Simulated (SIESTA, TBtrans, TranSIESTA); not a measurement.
# 5 atomic layers of AlAs(001), As-terminated, between Pt(100) leads: electron transport, part 4 of 4

Which level of theory is enough for the transmission of 5 atomic layers of AlAs(001), As-terminated, between Pt(100) leads? The current runs along the third cell vector; the first and last atoms are layers of the leads.

SIESTA 5.4.2, TranSIESTA 5.4.2 and TBtrans 5.4.2; PBE, numerical atomic orbitals (DZP), PseudoDojo norm-conserving files converted to PSML; other levels are named step by step (the session's first sound run).

So far, conductance (G₀): step 4 (transmission at zero bias, case PBE, DZP) 0.451; step 6 (case periodic cell) 0.451. Also open channels of the lead: step 4 4.12.

### Step 8. Transmission at zero bias, case basis DZ

This step: PBE, numerical atomic orbitals (DZ), PseudoDojo norm-conserving files converted to PSML; open system by non-equilibrium Green functions (TBtrans 5.4.2).

TBT.fdf reads:

```
TS.Voltage 0 eV
%block TBT.k
  14 0 0 0.0
  0 14 0 0.0
  0 0 1 0.0
%endblock TBT.k
%block TBT.Contour.line
  from -1.02 eV to 1.02 eV
  delta 0.04 eV
  method mid-rule
%endblock TBT.Contour.line
TBT.T.Bulk true
TBT.DOS.Gf true
TBT.T.Eig 0
TBT.Elecs.Eta 0.0001 eV
%include DEV.fdf
```

On the command line:

```sh
$ OMP_NUM_THREADS=1 mpirun -n 4 tbtrans TBT.fdf > dz.tbt0.out
```

Output:

```text
[set-up: chosen lines alone; mixer, timer, moment and ruler lines and repeats of a warning are left out throughout]
                           *  WELCOME TO TBtrans  *
reinit: Reading from file TBT.fdf
reinit: System Label: DEV
tbt: Number of transport k-points = 100
tbt: Electronic temperature (reference)             =  300.0000 K
tbt: No applied bias
tbt:           >> Electrodes <<
tbt: >> Left
tbt:   Chemical shift                               =    0.000000 eV
tbt:   Electronic temperature                       =  300.000000 K
[...]
tbt:   Electronic temperature                       =  300.000000 K
tbt:   Electrode self-energy imaginary Eta          =  0.1000E-03 eV
ts:              >> TBtrans contour <<
 Left principal cell is perfect!
 Right principal cell is perfect!
Region (15): [A]-device
  [ 9 -- 23 ]
  [ 1 -- 8 ]
  [ 9 -- 14 ]
  [ 24 -- 31 ]
  [ 17 -- 23 ]
Region (3): [TRI] device region
tbt: [memory] sum of electrode and sparse: 6.477 MB
tbt: Estimated file size of DEV.TBT.nc: 9.231 MB
[...]
Currents (ensure entire Fermi function window):
Left -> Right, V [V] / I [A]:  0.00000     V /  0.00000     A
Left -> Right, V [V] / P [W]:  0.00000     V /  0.00000     W
```

Wall time 4.9 min (4 MPI ranks of Arm Neoverse V1, shared host); peak memory 0.21 GiB.

One spin. The transmission by energy, zero at the Fermi level:

energy (eV), transmission and a bar from the least value:
```
   -1.000      0.203 
   -0.920      0.214 #
   -0.800      0.270 ######
   -0.720      0.322 ###########
   -0.600      0.360 ##############
   -0.520      0.426 ####################
   -0.440      0.404 ##################
   -0.320      0.466 ########################
   -0.240      0.504 ############################
   -0.160      0.530 ##############################
   -0.040      0.496 ###########################
    0.000      0.463 ########################
    0.040      0.483 ##########################
    0.160      0.470 #########################
    0.240      0.467 ########################
    0.320      0.390 #################
    0.440      0.373 ################
    0.520      0.335 ############
    0.600      0.306 #########
    0.720      0.352 ##############
    0.800      0.429 #####################
    0.840      0.445 ######################
    0.920      0.435 #####################
    1.000      0.413 ###################
```

The conductance is 0.481 G0, 6.6 % over that of the case PBE, DZP. Per area that is a resistance of 0.00423 Ω µm², or 3.74 fΩ m² once the contact resistance of the lead's 4.108 channels (thermal mean) is taken off.

### Step 9. The junction at zero bias, case functional LDA

This step: LDA, numerical atomic orbitals (DZP), PseudoDojo norm-conserving files converted to PSML; open system by non-equilibrium Green functions (TranSIESTA 5.4.2).

Changed here: functional LDA. The functional moves the levels of the channel against the Fermi level. The electrode was run again at this level first.

DEV.fdf reads:

```
SystemLabel DEV
NumberOfAtoms 31
NumberOfSpecies 3
%block ChemicalSpeciesLabel
  1 78 Pt
  2 33 As
  3 13 Al
%endblock ChemicalSpeciesLabel
LatticeConstant 1.0 Ang
%block LatticeVectors
  3.970000 0.000000 0.000000
  0.000000 3.970000 0.000000
  0.000000 0.000000 33.104624
%endblock LatticeVectors
AtomicCoordinatesFormat Ang
%block AtomicCoordinatesAndAtomicSpecies
  0.000000 0.000000 0.992500 1
  1.985000 1.985000 0.992500 1
  1.985000 0.000000 2.977500 1
  0.000000 1.985000 2.977500 1
  0.000000 0.000000 4.962500 1
  1.985000 1.985000 4.962500 1
  1.985000 0.000000 6.947500 1
  0.000000 1.985000 6.947500 1
  0.000000 0.000000 8.932500 1
  1.985000 1.985000 8.932500 1
  1.985000 0.000000 10.917500 1
  0.000000 1.985000 10.917500 1
  0.000000 0.000000 12.642804 2
  1.985000 0.000000 14.101308 3
  1.985000 1.985000 15.559812 2
  0.000000 1.985000 17.018316 3
  0.000000 0.000000 18.476819 2
  1.985000 0.000000 20.202124 1
  0.000000 1.985000 20.202124 1
  0.000000 0.000000 22.187124 1
  1.985000 1.985000 22.187124 1
  1.985000 0.000000 24.172124 1
  0.000000 1.985000 24.172124 1
  0.000000 0.000000 26.157124 1
  1.985000 1.985000 26.157124 1
  1.985000 0.000000 28.142124 1
  0.000000 1.985000 28.142124 1
  0.000000 0.000000 30.127124 1
  1.985000 1.985000 30.127124 1
  1.985000 0.000000 32.112124 1
  0.000000 1.985000 32.112124 1
%endblock AtomicCoordinatesAndAtomicSpecies
XC.Functional LDA
XC.Authors PW92
PAO.BasisSize DZP
PAO.EnergyShift 0.01 Ry
PAO.SplitNorm 0.15
Mesh.Cutoff 300 Ry
ElectronicTemperature 300 K
Spin non-polarized
MaxSCFIterations 200
SCF.MustConverge true
SCF.DM.Tolerance 0.002
SCF.H.Tolerance 0.03 eV
TS.SCF.DM.Tolerance 0.0001
TS.SCF.H.Tolerance 2.205e-04 Ry
SCF.Mixer.Method Pulay
SCF.Mixer.Weight 0.05
SCF.Mixer.History 10
WriteMullikenPop 1
%block kgrid.MonkhorstPack
  8 0 0 0.0
  0 8 0 0.0
  0 0 2 0.0
%endblock kgrid.MonkhorstPack
%block TS.Elecs
  Left
  Right
%endblock TS.Elecs
%block TS.Elec.Left
  HS ELEC.TSHS
  DM-init bulk
  chemical-potential Left
  semi-inf-direction -A3
  electrode-position 1
  bulk true
  Eta 0.0001 eV
  Out-of-core true
  tbt.Out-of-core false
%endblock TS.Elec.Left
%block TS.Elec.Right
  HS ELEC.TSHS
  DM-init bulk
  chemical-potential Right
  semi-inf-direction +A3
  electrode-position end -1
  bulk true
  Eta 0.0001 eV
  Out-of-core true
  tbt.Out-of-core false
%endblock TS.Elec.Right
%block TS.ChemPots
  Left
  Right
%endblock TS.ChemPots
%block TS.ChemPot.Left
  mu V/2
  contour.eq
    begin
      C-Left
      T-Left
    end
%endblock TS.ChemPot.Left
%block TS.Contour.C-Left
  part circle
  from -120.0 eV + V/2 to -10 kT + V/2
  points 40
  method g-legendre
%endblock TS.Contour.C-Left
%block TS.Contour.T-Left
  part tail
  from prev to inf
  points 10
  method g-fermi
%endblock TS.Contour.T-Left
%block TS.ChemPot.Right
  mu -V/2
  contour.eq
    begin
      C-Right
      T-Right
    end
%endblock TS.ChemPot.Right
%block TS.Contour.C-Right
  part circle
  from -120.0 eV - V/2 to -10 kT - V/2
  points 40
  method g-legendre
%endblock TS.Contour.C-Right
%block TS.Contour.T-Right
  part tail
  from prev to inf
  points 10
  method g-fermi
%endblock TS.Contour.T-Right
TS.Elecs.Neglect.Principal true
TS.Contours.Eq.Pole 2.5 eV
%block TS.Contours.nEq
  neq
%endblock TS.Contours.nEq
%block TS.Contour.nEq.neq
  part line
  from -|V|/2 - 5 kT to |V|/2 + 5 kT
  delta 0.02 eV
  method mid-rule
%endblock TS.Contour.nEq.neq
Diag.ParallelOverK true
SaveElectrostaticPotential true
DM.UseSaveDM true
SolutionMethod transiesta
TS.Voltage 0 eV
TS.SCF.dQ.Converge false
TS.Contours.nEq.Eta 0.005 eV
```

On the command line:

```sh
$ OMP_NUM_THREADS=1 mpirun -n 4 siesta DEV.fdf > lda.scf0.out
```

Output:

```text
[...]
initatomlists: Number of atoms, orbitals, and projectors:     31   574   922
siesta: k-grid: Number of k-points = 77
ts: Voltage                                         =    0.0000 Volts
Attempting to read DM, EDM from TSDE file... Failed...
Attempting to read DM from file... Failed...
InitMesh: MESH = 48 x 48 x 360 = 829440
[...]
iscf     Eharris(eV)        E_KS(eV)     FreeEng(eV)     dDmax    Ef(eV) dHmax(eV)
[...]
ts-scf:   15  -120758.559176  -120758.547655  -120758.547655  0.000609 -3.105346  0.004070
[...]
ts-scf:   17  -120758.552507  -120758.551280  -120758.551280  0.000039 -3.105346  0.003152
ts-q:   229.617   142.619     1.379   142.619     1.384 -0.107E-02
ts-scf:   18  -120758.553076  -120758.552180  -120758.552180  0.000067 -3.105346  0.002400
[...]
SCF Convergence by DM+H criterion
max |DM_out - DM_in|         :     0.0000669648
max |H_out - H_in|      (eV) :     0.0023995563
     Q(TS) - Q(dev)          :    -0.0010705919
SCF cycle converged after 18 iterations
Total charge                  [Q]  :    518.99893
Excess charge                [dQ]  : -1.07059E-03
siesta:         Total = -101206.969908
siesta:         Fermi =      -3.105346
Job completed
```

Wall time 15 min (4 MPI ranks); peak memory 1.4 GiB.

The open region is not held to a fixed charge; it ends 0.0011 electron under neutrality, which is small. The largest force on an atom between the electrode layers and over 3 Å from them is 1.2 eV/Å, so this geometry lies well off its minimum at this level.

### Step 10. Transmission at zero bias, case functional LDA

This step: LDA, numerical atomic orbitals (DZP), PseudoDojo norm-conserving files converted to PSML; open system by non-equilibrium Green functions (TBtrans 5.4.2).

TBT.fdf is that of step 8.

On the command line:

```sh
$ OMP_NUM_THREADS=1 mpirun -n 4 tbtrans TBT.fdf > lda.tbt0.out
```

Output:

```text
[set-up: chosen lines alone; mixer, timer, moment and ruler lines and repeats of a warning are left out throughout]
                           *  WELCOME TO TBtrans  *
reinit: Reading from file TBT.fdf
reinit: System Label: DEV
tbt: Number of transport k-points = 100
tbt: Electronic temperature (reference)             =  300.0000 K
tbt: No applied bias
tbt:           >> Electrodes <<
tbt: >> Left
tbt:   Chemical shift                               =    0.000000 eV
tbt:   Electronic temperature                       =  300.000000 K
[...]
tbt:   Electronic temperature                       =  300.000000 K
tbt:   Electrode self-energy imaginary Eta          =  0.1000E-03 eV
ts:              >> TBtrans contour <<
 Left principal cell is perfect!
 Right principal cell is perfect!
Region (15): [A]-device
  [ 9 -- 23 ]
  [ 1 -- 8 ]
  [ 9 -- 14 ]
  [ 24 -- 31 ]
  [ 17 -- 23 ]
Region (3): [TRI] device region
tbt: [memory] sum of electrode and sparse: 12.647 MB
tbt: Estimated file size of DEV.TBT.nc: 11.235 MB
[...]
Currents (ensure entire Fermi function window):
Left -> Right, V [V] / I [A]:  0.00000     V /  0.00000     A
Left -> Right, V [V] / P [W]:  0.00000     V /  0.00000     W
```

Wall time 8.2 min (4 MPI ranks); peak memory 0.24 GiB.

One spin. The transmission by energy, zero at the Fermi level:

```
energy (eV)  transmission
     -1.000         0.151
     -0.920         0.169
     -0.800         0.234
     -0.720         0.281
     -0.600         0.315
     -0.520         0.380
     -0.440         0.354
     -0.320         0.423
     -0.240         0.459
     -0.160         0.511
     -0.120         0.514
     -0.040         0.455
      0.000         0.469
      0.040         0.513
      0.160         0.481
      0.240         0.501
      0.320         0.420
      0.440         0.386
      0.520         0.341
      0.600         0.346
      0.720         0.438
      0.800         0.478
      0.920         0.427
      1.000         0.420
```

The conductance is 0.481 G0, 6.7 % over that of the case PBE, DZP. Per area that is a resistance of 0.00423 Ω µm², or 3.75 fΩ m² once the contact resistance of the lead's 4.223 channels (thermal mean) is taken off.

### Step 11. The junction at zero bias, case basis SZP

This step: PBE, numerical atomic orbitals (SZP), PseudoDojo norm-conserving files converted to PSML; open system by non-equilibrium Green functions (TranSIESTA 5.4.2).

Changed here: basis SZP. A smaller basis is cheaper as a rule and a larger one more complete; the conductance shows what that is worth. The electrode was run again at this level first.

Changes to DEV.fdf since step 9:

```diff
@@ -48,5 +48,5 @@
 %endblock AtomicCoordinatesAndAtomicSpecies
-XC.Functional LDA
-XC.Authors PW92
-PAO.BasisSize DZP
+XC.Functional GGA
+XC.Authors PBE
+PAO.BasisSize SZP
 PAO.EnergyShift 0.01 Ry
```

On the command line:

```sh
$ OMP_NUM_THREADS=1 mpirun -n 4 siesta DEV.fdf > szp.scf0.out
```

Output:

```text
[...]
initatomlists: Number of atoms, orbitals, and projectors:     31   398   922
siesta: k-grid: Number of k-points = 77
ts: Voltage                                         =    0.0000 Volts
Attempting to read DM, EDM from TSDE file... Failed...
Attempting to read DM from file... Failed...
InitMesh: MESH = 48 x 48 x 360 = 829440
[...]
iscf     Eharris(eV)        E_KS(eV)     FreeEng(eV)     dDmax    Ef(eV) dHmax(eV)
[...]
ts-scf:   12  -120719.234569  -120719.241122  -120719.241122  0.000297 -2.903594  0.092774
[...]
ts-scf:   14  -120719.259727  -120719.255598  -120719.255598  0.000067 -2.903594  0.006011
ts-q:   229.495   142.491     1.505   142.491     1.508 -0.887E-03
ts-scf:   15  -120719.252672  -120719.254169  -120719.254169  0.000027 -2.903594  0.001168
[...]
SCF Convergence by DM+H criterion
max |DM_out - DM_in|         :     0.0000272405
max |H_out - H_in|      (eV) :     0.0011680899
     Q(TS) - Q(dev)          :    -0.0008865124
SCF cycle converged after 15 iterations
Total charge                  [Q]  :    518.99911
Excess charge                [dQ]  : -8.86512E-04
siesta:         Total = -101140.040959
siesta:         Fermi =      -2.903594
Job completed
```

It took 6.2 min on 4 MPI ranks; peak memory 1.2 GiB.

The open region is not held to a fixed charge; it ends 8.9e-4 electron under neutrality, which is small. The largest force on an atom between the electrode layers and over 3 Å from them is 1.1 eV/Å, so this geometry lies well off its minimum at this level.

### Step 12. Transmission at zero bias, case basis SZP

This step: PBE, numerical atomic orbitals (SZP), PseudoDojo norm-conserving files converted to PSML; open system by non-equilibrium Green functions (TBtrans 5.4.2).

TBT.fdf is that of step 10.

On the command line:

```sh
$ OMP_NUM_THREADS=1 mpirun -n 4 tbtrans TBT.fdf > szp.tbt0.out
```

Output:

```text
[set-up: chosen lines alone; mixer, timer, moment and ruler lines and repeats of a warning are left out throughout]
                           *  WELCOME TO TBtrans  *
reinit: Reading from file TBT.fdf
reinit: System Label: DEV
tbt: Number of transport k-points = 100
tbt: Electronic temperature (reference)             =  300.0000 K
tbt: No applied bias
tbt:           >> Electrodes <<
tbt: >> Left
tbt:   Chemical shift                               =    0.000000 eV
tbt:   Electronic temperature                       =  300.000000 K
[...]
tbt:   Electronic temperature                       =  300.000000 K
tbt:   Electrode self-energy imaginary Eta          =  0.1000E-03 eV
ts:              >> TBtrans contour <<
 Left principal cell is perfect!
 Right principal cell is perfect!
Region (15): [A]-device
  [ 9 -- 23 ]
  [ 1 -- 8 ]
  [ 9 -- 14 ]
  [ 24 -- 31 ]
  [ 17 -- 23 ]
Region (3): [TRI] device region
tbt: [memory] sum of electrode and sparse: 7.557 MB
tbt: Estimated file size of DEV.TBT.nc: 7.810 MB
[...]
Currents (ensure entire Fermi function window):
Left -> Right, V [V] / I [A]:  0.00000     V /  0.00000     A
Left -> Right, V [V] / P [W]:  0.00000     V /  0.00000     W
```

Elapsed: 2.8 min, on 4 MPI ranks; peak memory 0.21 GiB.

One spin. Transmission against energy, zero at the Fermi level:

energy (eV), transmission and a bar from the least value:
```
   -1.000      0.174 #
   -0.960      0.163 
   -0.880      0.187 ##
   -0.840      0.199 ###
   -0.800      0.236 #######
   -0.720      0.285 ############
   -0.680      0.308 ##############
   -0.640      0.297 #############
   -0.560      0.336 ################
   -0.520      0.377 ####################
   -0.440      0.345 #################
   -0.400      0.381 #####################
   -0.360      0.385 #####################
   -0.280      0.450 ###########################
   -0.240      0.441 ##########################
   -0.200      0.464 #############################
   -0.120      0.479 ##############################
   -0.080      0.475 ##############################
   -0.040      0.418 ########################
    0.000      0.426 #########################
    0.040      0.445 ###########################
    0.080      0.437 ##########################
    0.120      0.407 #######################
    0.200      0.430 #########################
    0.240      0.451 ###########################
    0.280      0.433 ##########################
    0.360      0.347 #################
    0.400      0.338 #################
    0.440      0.356 ##################
    0.520      0.316 ##############
    0.560      0.300 #############
    0.640      0.316 ##############
    0.680      0.345 #################
    0.720      0.377 ####################
    0.800      0.432 ##########################
    0.840      0.411 ########################
    0.880      0.404 #######################
    0.960      0.380 #####################
    1.000      0.368 ###################
```

The conductance is 0.433 G0, 3.9 % under that of the case PBE, DZP. Per area that is a resistance of 0.00469 Ω µm², or 4.20 fΩ m² once the contact resistance of the lead's 4.110 channels (thermal mean) is taken off.

### Step 13. Levels compared

This step: transmission of one junction over levels of basis, functional and code, with cost (SIESTA post-processed).

The levels are set side by side. They share one geometry, unless a row names other leads, so they differ by the settings that each row names.

Times from shared hosts. Ladder, by row:

```
         level  program  T at E_F, sum over listed spins  conductance (G0)  r.m.s. of T(E) from the first row  core-minutes, all zero-bias steps
      PBE, DZP  TBtrans                           0.4429            0.4508                                  0                              93.49
 periodic cell  TBtrans                           0.4436            0.4515                            7.81e-4                              71.03
      basis DZ  TBtrans                            0.463            0.4806                            0.03994                              54.05
functional LDA  TBtrans                           0.4693            0.4811                            0.02289                              94.83
     basis SZP  TBtrans                           0.4258            0.4334                             0.0174                              36.99
```

1e-10 stands for smaller values and for energies where a level's lead has no channel. The transmission by energy, zero at the Fermi level:

```
energy (eV)  PBE, DZP  periodic cell  basis DZ  functional LDA  basis SZP
     -1.000     0.161          0.162     0.203           0.151      0.174
     -0.840     0.195          0.196     0.256           0.202      0.199
     -0.720     0.273          0.273     0.322           0.281      0.285
     -0.560     0.317          0.318     0.366           0.338      0.336
     -0.440     0.340          0.341     0.404           0.354      0.345
     -0.280     0.441          0.442     0.492           0.452      0.450
     -0.160     0.488          0.489     0.530           0.511      0.479
     -0.120     0.491          0.491     0.522           0.514      0.479
      0.000     0.443          0.444     0.463           0.469      0.426
      0.160     0.449          0.450     0.470           0.481      0.426
      0.240     0.472          0.472     0.467           0.501      0.451
      0.280     0.449          0.448     0.429           0.474      0.433
      0.440     0.372          0.374     0.373           0.386      0.356
      0.560     0.318          0.317     0.322           0.346      0.300
      0.720     0.405          0.405     0.352           0.438      0.377
      0.800     0.448          0.447     0.429           0.478      0.432
      0.840     0.427          0.426     0.445           0.455      0.411
      1.000     0.393          0.394     0.413           0.420      0.368
```

### Step 14. Outcome

```yaml
conductance_pbe_dzp: 0.451 G₀
conductance_periodic_cell: 0.451 G₀
conductance_basis_dz: 0.481 G₀
conductance_functional_lda: 0.481 G₀
conductance_basis_szp: 0.433 G₀
```

The conductance is 0.451 G0 by PBE, DZP and spans 0.433 (basis SZP) to 0.481 G0 (functional LDA) over the 5 levels of the ladder counted here; side tests aren't counted. So the choice hardly matters here. In the case PBE, DZP the junction passes 11 % of what the lead's channels allow. Among rungs that give a conductance the cost spans 37 to 95 core-minutes on shared hosts, where costs within about 30 % count as alike and the number of cycles enters too; among the ladder's rungs the cheapest within 10 % of the conductance by PBE, DZP is basis SZP, a match at the Fermi level that need not hold over the whole curve. The geometry stands as built, unrelaxed; at zero bias the first case bears forces up to 1.2 eV/Å on atoms away from the electrode layers. The transverse mesh and the energy step were not refined, so the conductance is not shown to be converged. TranSIESTA warns that the electrodes have fewer than the 20 k-points along the current that it recommends. The barrier is strained to the lead's lattice, with one termination and registry; semilocal functionals give it too small a gap. Spin-orbit coupling is left out. Of the session's 19 records, 7 are not shown: repeated electrode runs and relaxations, cycles of the same form as earlier ones, some side tests of settings, or summaries that rest on unsound runs.

[Logs are printed without paths, hosts, clocks, repeated set-up lines and the standing remarks that a program may print on its own settings, such as how far it seeks lower states.]

[Hosts, paths, dates, database ids (printed as entryN), source tags and the programs' standing remarks are cut or masked in the printed files.]

[The hand estimate by Mott's formula is printed only where it lies within 25 % of the full integral.]
